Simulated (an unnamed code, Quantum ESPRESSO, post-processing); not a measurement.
Records of electronic-structure calculations.

**Ballistic transmission: Li chain with one atom pushed 0.5 Å aside at constant bond length**

The cell holds 11 atoms: 11 Li. Its edges and angles: a = 7.500 Å, b = 7.500 Å, c = 32.365 Å, α = 90.0°, β = 90.0°, γ = 90.0°. Regions: left lead, 5 atoms (5 Li); channel, 1 atom (1 Li); right lead, 5 atoms (5 Li). Vacuum lies along a and b. The structure is stacked along c, and the current runs across the ab planes.

| Property | Result |
| --- | --- |
| method | plane-wave DFT, PBE, GBRV ultrasoft pseudopotentials (and 3 further levels or steps) |
| program | Quantum ESPRESSO 7.5, the unnamed code and post-processing |
| settings of one run | cutoff 34 Ry, smearing, Marzari-Vanderbilt smearing, smearing width 0.01 Ry, SCF threshold 1.00e-7 Ry, gbrv-pbe-1.5 potentials, 1×1×3 k-mesh, mpi ranks 2, pools 1, omp threads 1 |
| notes | The geometry is as built, not relaxed, and the leads are short. |
| conductance from T at the Fermi level, a cell (G₀ = 2e²/h) | 0.992 G₀ |
| lead channels per spin | 1.00 |
| the same conductance by the unnamed code | 1.000 G₀ |

The junction conducts 0.992 G₀ a cell at the Fermi level (PBE, GBRV ultrasoft). At the Fermi level the junction passes 99 % of what the leads offer, nearly all.

Measured cost of this study's runs, whether or not they are used above (PBE, Li, 11 atoms), on shared hosts:

| program | run | k-mesh | cutoff | hardware | runs | wall time |
| --- | --- | --- | --- | --- | --- | --- |
| unnamed code | SCF and transmission | 1×1×4 | 420 eV | 2 threads of Arm Neoverse V2 | 1 | 31 s |

Each time is that of one step. Some steps read the files of earlier runs, which need not all be listed here.

[Hosts, paths, dates, database ids (printed as entryN), source tags and the programs' standing remarks are cut or masked in the printed files.]

[Maps of the electrostatic potential energy from the unnamed code leave out the sawtooth potential of an applied field or a dipole correction, so their vacuum need not be flat; planar profiles and work functions include it.]
